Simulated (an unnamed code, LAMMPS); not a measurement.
**A faulty run on liquid Zn38Se23S15 at 1870 K (76 atoms)**

Program: the unnamed code. The cell: 38 Zn, 23 Se and 15 S.

input.yaml reads:

```yaml
crystal:
  lattice:
    - [11.9218, 0.0, 0.0]
    - [0.0, 11.9218, 0.0]
    - [0.0, 0.0, 11.9218]
  atoms:
    - { symbol: Zn, position: [0.43378, 0.20598, 0.00519] }
    - { symbol: Zn, position: [0.97037, 0.20905, 0.92905] }
    - { symbol: Zn, position: [0.17315, 0.42772, 0.3812] }
    - { symbol: Zn, position: [0.54258, 0.92716, 0.09223] }
    - { symbol: Zn, position: [0.08561, 0.98883, 0.07323] }
    - { symbol: Zn, position: [0.19657, 0.69364, 0.18629] }
    - { symbol: Zn, position: [0.72831, 0.10302, 0.95392] }
    - { symbol: Zn, position: [0.75371, 0.78074, 0.13791] }
    - { symbol: Zn, position: [0.79016, 0.44873, 0.03657] }
    - { symbol: Zn, position: [0.72612, 0.3336, 0.74024] }
    - { symbol: Zn, position: [0.02059, 0.25174, 0.26859] }
    - { symbol: Zn, position: [0.48854, 0.06023, 0.73382] }
    - { symbol: Zn, position: [0.62826, 0.23966, 0.24902] }
    - { symbol: Zn, position: [0.13271, 0.02352, 0.46096] }
    - { symbol: Zn, position: [0.44035, 0.82762, 0.63743] }
    - { symbol: Zn, position: [4.0e-05, 0.81424, 0.24377] }
    - { symbol: Zn, position: [0.43155, 0.47814, 0.84526] }
    - { symbol: Zn, position: [0.70123, 0.60042, 0.66555] }
    [... 52 atom lines left out ...]
    - { symbol: S, position: [0.13104, 0.74249, 0.61955] }
    - { symbol: S, position: [0.06427, 0.15021, 0.74069] }
    - { symbol: S, position: [0.88091, 0.63052, 0.52706] }
    - { symbol: S, position: [0.13137, 0.43939, 0.63706] }
    - { symbol: S, position: [0.65486, 0.14521, 0.7688] }
    - { symbol: S, position: [0.30841, 0.3141, 0.90525] }
kpoints:
  mp_grid: { grid: [1, 1, 1] }
hamiltonian:
  xc: pbe
scf:
  occupations: { method: gaussian, width: 0.025 }
  convergence: { dr2_threshold: -1.0e-06 }
  max_iter: 50
output:
  forces: true
```

Command:

```console
$ dft run input.yaml --threads 4 --pin off --max-ram 15872MiB --backend cpu --events-out ev --progress --plain --runs-dir out
```

The program printed:

```text
Error: invalid value for `scf.convergence.dr2_threshold`: must be finite and > 0; got -0.000001 eV
```

Wall time 0.02 s (4 threads of Arm Neoverse V1, shared host); peak memory 0.031 GiB.

What is at fault here, and what would mend it?

A threshold that can't be met: scf.convergence.dr2_threshold = -1e-06.

The fix is to take out scf.convergence.dr2_threshold.

The program refused it before any cycle.

[Logs are printed without paths, hosts, clocks, repeated set-up lines and the standing remarks that a program may print on its own settings, such as how far it seeks lower states.]

[Hosts, paths, dates, database ids (printed as entryN), source tags and the programs' standing remarks are cut or masked in the printed files.]
